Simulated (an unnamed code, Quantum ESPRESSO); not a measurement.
# Complex bands of SrZrO3, cubic perovskite type, lattice constant set to 4.305 Å, part 3 of 4

Wanted: the complex band structure of SrZrO3, cubic perovskite type, lattice constant set to 4.305 Å, as for a tunnel barrier.

Quantum ESPRESSO 7.5; plane-wave DFT, PBE, SG15 norm-conserving pseudopotentials; cross-check by the unnamed code with PAW datasets.

So far. Step 2 (SCF with pw.x): The run needed 11 iterations to bring the estimated error under 1e-09 Ry.

The structure was built from a prototype and need not be the compound's stable phase.

**4. Complex band structure, with epsproj = 0.001**

Level of this step: complex band structure by pwcond; plane-wave DFT, PBE, SG15 norm-conserving pseudopotentials (Quantum ESPRESSO).

A sensitivity test on the input.

The input, cbs.w.in:

```
&inputcond
  outdir = './out'
  prefixl = 'scf'
  band_file = 'cbs.w'
  ikind = 0
  ewind = 4.0
  epsproj = 0.001
  nz1 = 7
  energy0 = 4.48
  denergy = -0.16
/
4
  0.00000000 0.00000000 1.00000000
  0.50000000 0.00000000 1.00000000
  0.50000000 0.50000000 1.00000000
  0.25000000 0.00000000 1.00000000
41
```

On the command line:

```
OMP_NUM_THREADS=1 mpirun -n 2 pwcond.x -in cbs.w.in > cbs.w.out
```

Log:

```text
[banner, memory and clock lines left out]
Program PWCOND v.7.5 starts
[citation notice left out]

[...]
./out/scf.save/

     IMPORTANT: XC functional enforced from input :
     Exchange-correlation= PBE
                           (   1   4   3   4   0   0   0)
     Any further DFT definition will be discarded
     Please, verify this is what you really want

     Reading collected, re-writing distributed wavefunctions

===== INPUT FILE containing the left lead =====

     GEOMETRY:

     lattice parameter (alat)  =       8.1353  a.u.
     the volume                =     538.4137 (a.u.)^3
     the cross section         =      66.1826 (a.u.)^2
     l of the unit cell        =       1.0000 (alat)
     number of atoms/cell      =            5
     number of atomic types    =            3

     crystal axes: (cart. coord. in units of alat)
               a(1) = (  1.0000  0.0000  0.0000 )
               a(2) = (  0.0000  1.0000  0.0000 )
               a(3) = (  0.0000  0.0000  1.0000 )

   Cartesian axes

     site n.     atom                  positions (alat units)
          1        Sr     tau(  1)=(  0.0000  0.0000  1.0000  )
          2        O      tau(  2)=(  0.5000  0.5000  1.0000  )
          3        Zr     tau(  3)=(  0.5000  0.5000  0.5000  )
          4        O      tau(  4)=(  0.5000  0.0000  0.5000  )
          5        O      tau(  5)=(  0.0000  0.5000  0.5000  )

     nr1s                      =           45
     nr2s                      =           45
     nr3s                      =           45
     nr1sx                     =           45
     nr2sx                     =           45
     nr3sx                     =           45
     nr1                       =           45
     nr2                       =           45
     nr3                       =           45
     nr1x                      =           45
     nr2x                      =           45
     nr3x                      =           45

 _______________________________
  Radii of nonlocal spheres:

     type       ibeta     ang. mom.          radius (alat units)
       Sr         1         0                    0.3405
       Sr         2         0                    0.3405
       Sr         3         1                    0.3233
       Sr         4         1                    0.3294
       Sr         5         2                    0.2950
       Sr         6         2                    0.2950
       O          1         0                    0.1561
       O          2         0                    0.1549
       O          3         1                    0.1733
       O          4         1                    0.1745
       Zr         1         0                    0.2987
       Zr         2         0                    0.2975
       Zr         3         1                    0.2336
       Zr         4         1                    0.2348
       Zr         5         2                    0.2704
       Zr         6         2                    0.2704
----- General information -----

----- Complex band structure calculation -----

     nrx                       =           45
     nry                       =           45
     nz1                       =            7

     energy0               =         4.5E+00
     denergy               =        -1.6E-01
     nenergy               =         41
     ecut2d                =         6.0E+01
     ewind                 =         4.0E+00
     epsproj               =         1.0E-03

     number of k_|| points=    4
                       cryst. coord.
        k(    1) = (   0.0000000   0.0000000), wk =   0.2500000
        k(    2) = (   0.5000000   0.0000000), wk =   0.2500000
        k(    3) = (   0.5000000   0.5000000), wk =   0.2500000
        k(    4) = (   0.2500000   0.0000000), wk =   0.2500000
----- Information about left lead -----

     nocros                   =           26
     noins                    =           34
     norb                     =           86
     norbf                    =           86
     nrz                      =           45

      iorb      type   ibeta   ang. mom.   m       position (alat)
        1        1       1        0        1   taunew(   1)=(  0.0000  0.0000  0.0000)
        2        1       2        0        1   taunew(   2)=(  0.0000  0.0000  0.0000)
[...]
86        2       4        1        3   taunew(  86)=(  0.5000  0.5000  1.0000)
 ngper, shell number =          317          44
 ngper, n2d =          317          89
---  E-Ef =    4.4800000  k =    0.0000000   0.0000000
---  ie =          1  ik =          1
 Nchannels of the left tip =            3
 Right moving states:
   k1(2pi/a)   k2(2pi/a)   E-Ef (eV)
   0.1812611   0.0000000   4.4800000
   0.3116736  -0.0000000   4.4800000
   0.3116736  -0.0000000   4.4800000
 Left moving states:
   k1(2pi/a)   k2(2pi/a)   E-Ef (eV)
  -0.1812611   0.0000000   4.4800000
  -0.3116736  -0.0000000   4.4800000
  -0.3116736  -0.0000000   4.4800000

---  E-Ef =    4.3200000  k =    0.0000000   0.0000000
---  ie =          2  ik =          1
 Nchannels of the left tip =            3
 Right moving states:
   k1(2pi/a)   k2(2pi/a)   E-Ef (eV)
   0.1521855   0.0000000   4.3200000
   0.2854231  -0.0000000   4.3200000
   0.2854231  -0.0000000   4.3200000
 Left moving states:
   k1(2pi/a)   k2(2pi/a)   E-Ef (eV)
  -0.1521855   0.0000000   4.3200000
  -0.2854231  -0.0000000   4.3200000
  -0.2854231  -0.0000000   4.3200000
[... further energies and points left out ...]
---  E-Ef =   -1.7600000  k =    0.2500000   0.0000000
---  ie =         40  ik =          4
 Nchannels of the left tip =            2
 Right moving states:
   k1(2pi/a)   k2(2pi/a)   E-Ef (eV)
  -0.1141599   0.0000000  -1.7600000
  -0.1329818   0.0000000  -1.7600000
 Left moving states:
   k1(2pi/a)   k2(2pi/a)   E-Ef (eV)
   0.1141599   0.0000000  -1.7600000
   0.1329818   0.0000000  -1.7600000

---  E-Ef =   -1.9200000  k =    0.2500000   0.0000000
---  ie =         41  ik =          4
 Nchannels of the left tip =            3
 Right moving states:
   k1(2pi/a)   k2(2pi/a)   E-Ef (eV)
  -0.0410044   0.0000000  -1.9200000
  -0.1697879   0.0000000  -1.9200000
  -0.3815326   0.0000000  -1.9200000
 Left moving states:
   k1(2pi/a)   k2(2pi/a)   E-Ef (eV)
   0.0410044   0.0000000  -1.9200000
   0.1697879   0.0000000  -1.9200000
   0.3815326   0.0000000  -1.9200000

[...]
```

The changed values were drawn from a wide range, not chosen for quality; the comparison shows what they did here together.

Beside the run it was changed from:

```tsv
quantity	this run	unchanged run	difference
peak of the smallest κ at the zone centre (Å⁻¹)	0.281	0.281	0
peak of the smallest κ at (1/2, 0) (Å⁻¹)	0.318	0.319	-0.0010
```

The physical values in this table move by up to 0.31 %.

**5. Complex bands with pwcond.x, with nenergy = 0**

One more run, with a changed input.

The input, cbs.bad.in:

```
&inputcond
  outdir = './out'
  prefixl = 'scf'
  band_file = 'cbs.bad'
  ikind = 0
  ewind = 4.0
  epsproj = 1e-05
  nz1 = 7
  energy0 = 4.48
  denergy = -0.16
/
4
  0.00000000 0.00000000 1.00000000
  0.50000000 0.00000000 1.00000000
  0.50000000 0.50000000 1.00000000
  0.25000000 0.00000000 1.00000000
0
```

On the command line:

```
OMP_NUM_THREADS=1 mpirun -n 2 pwcond.x -in cbs.bad.in > cbs.bad.out
```

Log:

```text
[banner, memory and clock lines left out]
Program PWCOND v.7.5 starts
[citation notice left out]

[...]
./out/scf.save/

     IMPORTANT: XC functional enforced from input :
     Exchange-correlation= PBE
                           (   1   4   3   4   0   0   0)
     Any further DFT definition will be discarded
     Please, verify this is what you really want

     Reading collected, re-writing distributed wavefunctions

===== INPUT FILE containing the left lead =====

     GEOMETRY:

     lattice parameter (alat)  =       8.1353  a.u.
     the volume                =     538.4137 (a.u.)^3
     the cross section         =      66.1826 (a.u.)^2
     l of the unit cell        =       1.0000 (alat)
     number of atoms/cell      =            5
     number of atomic types    =            3

     crystal axes: (cart. coord. in units of alat)
               a(1) = (  1.0000  0.0000  0.0000 )
               a(2) = (  0.0000  1.0000  0.0000 )
               a(3) = (  0.0000  0.0000  1.0000 )

   Cartesian axes

     site n.     atom                  positions (alat units)
          1        Sr     tau(  1)=(  0.0000  0.0000  1.0000  )
          2        O      tau(  2)=(  0.5000  0.5000  1.0000  )
          3        Zr     tau(  3)=(  0.5000  0.5000  0.5000  )
          4        O      tau(  4)=(  0.5000  0.0000  0.5000  )
          5        O      tau(  5)=(  0.0000  0.5000  0.5000  )

     nr1s                      =           45
     nr2s                      =           45
     nr3s                      =           45
     nr1sx                     =           45
     nr2sx                     =           45
     nr3sx                     =           45
     nr1                       =           45
     nr2                       =           45
     nr3                       =           45
     nr1x                      =           45
     nr2x                      =           45
     nr3x                      =           45

 _______________________________
  Radii of nonlocal spheres:

     type       ibeta     ang. mom.          radius (alat units)
       Sr         1         0                    0.3405
       Sr         2         0                    0.3405
       Sr         3         1                    0.3233
       Sr         4         1                    0.3294
       Sr         5         2                    0.2950
       Sr         6         2                    0.2950
       O          1         0                    0.1561
       O          2         0                    0.1549
       O          3         1                    0.1733
       O          4         1                    0.1745
       Zr         1         0                    0.2987
       Zr         2         0                    0.2975
       Zr         3         1                    0.2336
       Zr         4         1                    0.2348
       Zr         5         2                    0.2704
       Zr         6         2                    0.2704
----- General information -----

----- Complex band structure calculation -----

     nrx                       =           45
     nry                       =           45
     nz1                       =            7

     energy0               =         4.5E+00
     denergy               =        -1.6E-01
     nenergy               =          0
     ecut2d                =         6.0E+01
     ewind                 =         4.0E+00
     epsproj               =         1.0E-05

     number of k_|| points=    4
                       cryst. coord.
        k(    1) = (   0.0000000   0.0000000), wk =   0.2500000
        k(    2) = (   0.5000000   0.0000000), wk =   0.2500000
        k(    3) = (   0.5000000   0.5000000), wk =   0.2500000
        k(    4) = (   0.2500000   0.0000000), wk =   0.2500000
----- Information about left lead -----

     nocros                   =           26
     noins                    =           34
     norb                     =           86
     norbf                    =           86
     nrz                      =           45

      iorb      type   ibeta   ang. mom.   m       position (alat)
        1        1       1        0        1   taunew(   1)=(  0.0000  0.0000  0.0000)
        2        1       2        0        1   taunew(   2)=(  0.0000  0.0000  0.0000)
[...]
86        2       4        1        3   taunew(  86)=(  0.5000  0.5000  1.0000)
 ngper, shell number =          317          44
 ngper, n2d =          317         149
 ngper, shell number =          316          67
 ngper, n2d =          316         164
 ngper, shell number =          316          36
 ngper, n2d =          316         159
 ngper, shell number =          314         120
 ngper, n2d =          314         157

[...]
```

The run finished, but its numbers are not taken as the system's. The fault: no energies.

[end of part 3 of 4]

[Logs are printed without paths, hosts, clocks, repeated set-up lines and the standing remarks that a program may print on its own settings, such as how far it seeks lower states.]

[Hosts, paths, dates, database ids (printed as entryN), source tags and the programs' standing remarks are cut or masked in the printed files.]

[Maps of the electrostatic potential energy from the unnamed code leave out the sawtooth potential of an applied field or a dipole correction, so their vacuum need not be flat; planar profiles and work functions include it.]
